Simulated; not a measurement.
```
In3Bi (model cell, started as BiF3 type): phonons and vibrational spectra
1.0
     0.00000    3.79321    3.79321
     3.79321    0.00000    3.79321
     3.79321    3.79321    0.00000
Bi In
1 3
Direct
  0.00000 0.00000 0.00000
  0.25000 0.25000 0.25000
  0.75000 0.75000 0.75000
  0.50000 0.50000 0.50000
# method: DFT PBEsol, scalar-relativistic, plane waves, norm-conserving pseudopotentials
# program: unnamed code
# settings of one run: cutoff 952.399 eV, 12×12×12 k-mesh, Methfessel-Paxton occupations, smearing width 0.2 eV
# cost: 2 runs, 14 min in all on 4 threads of Arm Neoverse V1, shared host (the runs of this entry)
# notes: The structure was built from a prototype and need not be the compound’s stable phase. With no gap, or one that is small against the smearing, the frequencies hang on the k mesh and the smearing, most of all near Kohn anomalies. Spin-orbit coupling is left out, which can matter for the heavy elements here. The starting cell was built on a prototype and not taken from a measurement, so the phase need not exist. These are harmonic frequencies at zero temperature: anharmonic shifts, linewidths and thermal expansion are left out.
# space group (within 0.01 Å): Fm-3m
# volume per atom: 27.3 Å³
# electronic character: no gap on this mesh
# highest optical mode at the zone centre (no LO-TO term): 80.8 cm⁻¹
# lowest optical zone-centre mode: 62.9 cm⁻¹
# imaginary modes at Γ (the only wavevector solved): none
```

[Logs are printed without paths, hosts, clocks, repeated set-up lines and the standing remarks that a program may print on its own settings, such as how far it seeks lower states.]

[Hosts, paths, dates, database ids (printed as entryN), source tags and the programs' standing remarks are cut or masked in the printed files.]
